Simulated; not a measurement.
Computed results, one entry a study.

## How cost and error scale: graphene/h-BP/graphene sandwich (62 atoms) repeated

The cell holds 62 atoms: 48 C, 7 B and 7 P. Cell: a = 8.507 Å, b = 8.507 Å, c = 20.910 Å, α = 90.0°, β = 90.0°, γ = 120.0°. It derives from C and BP. 12 cells of graphene (a = 2.46 A, strained -0.17 %) and 7 cells of h-BP (a = 3.21 A, +0.17 %) on one hexagonal cell, twist 10.89 deg; facing atoms 3.49, 3.42 A apart; 14 A of vacuum; displaced by a Gaussian of 0.01 A. Regions: layer 1, 24 atoms (24 C); layer 2, 14 atoms (7 B and 7 P); layer 3, 24 atoms (24 C). Vacuum lies along c.

| Item | Value |
| --- | --- |
| method | Kohn-Sham DFT, PBE+D4, PAW (set soft_2), plane waves (and 1 further level or step) |
| program | unnamed code |
| settings of one run | cutoff 420 eV, 6×6×1 k-mesh, Fermi-Dirac occupations, smearing width 0.05 eV, threads 5, outputs asked (dos, eigenvalues, forces, populations), repeats 1×1×1, PAW set soft 2 |
| cost | 10 runs, 6.2 min in all on 1 × NVIDIA H100 80GB HBM3 with 5 threads of AMD EPYC 7R13 (Zen 3), shared host (the runs of this entry) |
| notes | Each time is a single run, so ratios and crossover are rough. The bases also began from different starting densities. The geometry was built by rule, was displaced at random and isn’t relaxed at this level: its force components are 0.50 eV/Å r.m.s. Beside vacuum, support functions can miss their usual error bounds without a warning. |
| free energy per atom | -297.3580 eV/atom |
| r.m.s. force component | 0.4974 eV/Å |
| wall time of the 10 DFT runs | 6.2 min |

Repeating the cell at Γ samples more k-points: in plane waves the energy difference from the dense mesh goes from 136 meV/atom at 62 atoms to 4.10 at 558, and the force difference from 364 to 32 meV/Å. With plane waves, the time grows as the 1.2 power of the atom count between the two largest sizes, 248 and 558 atoms. The smaller run is short enough for fixed overheads to flatten this slope.

[Hosts, paths, dates, database ids (printed as entryN), source tags and the programs' standing remarks are cut or masked in the printed files.]
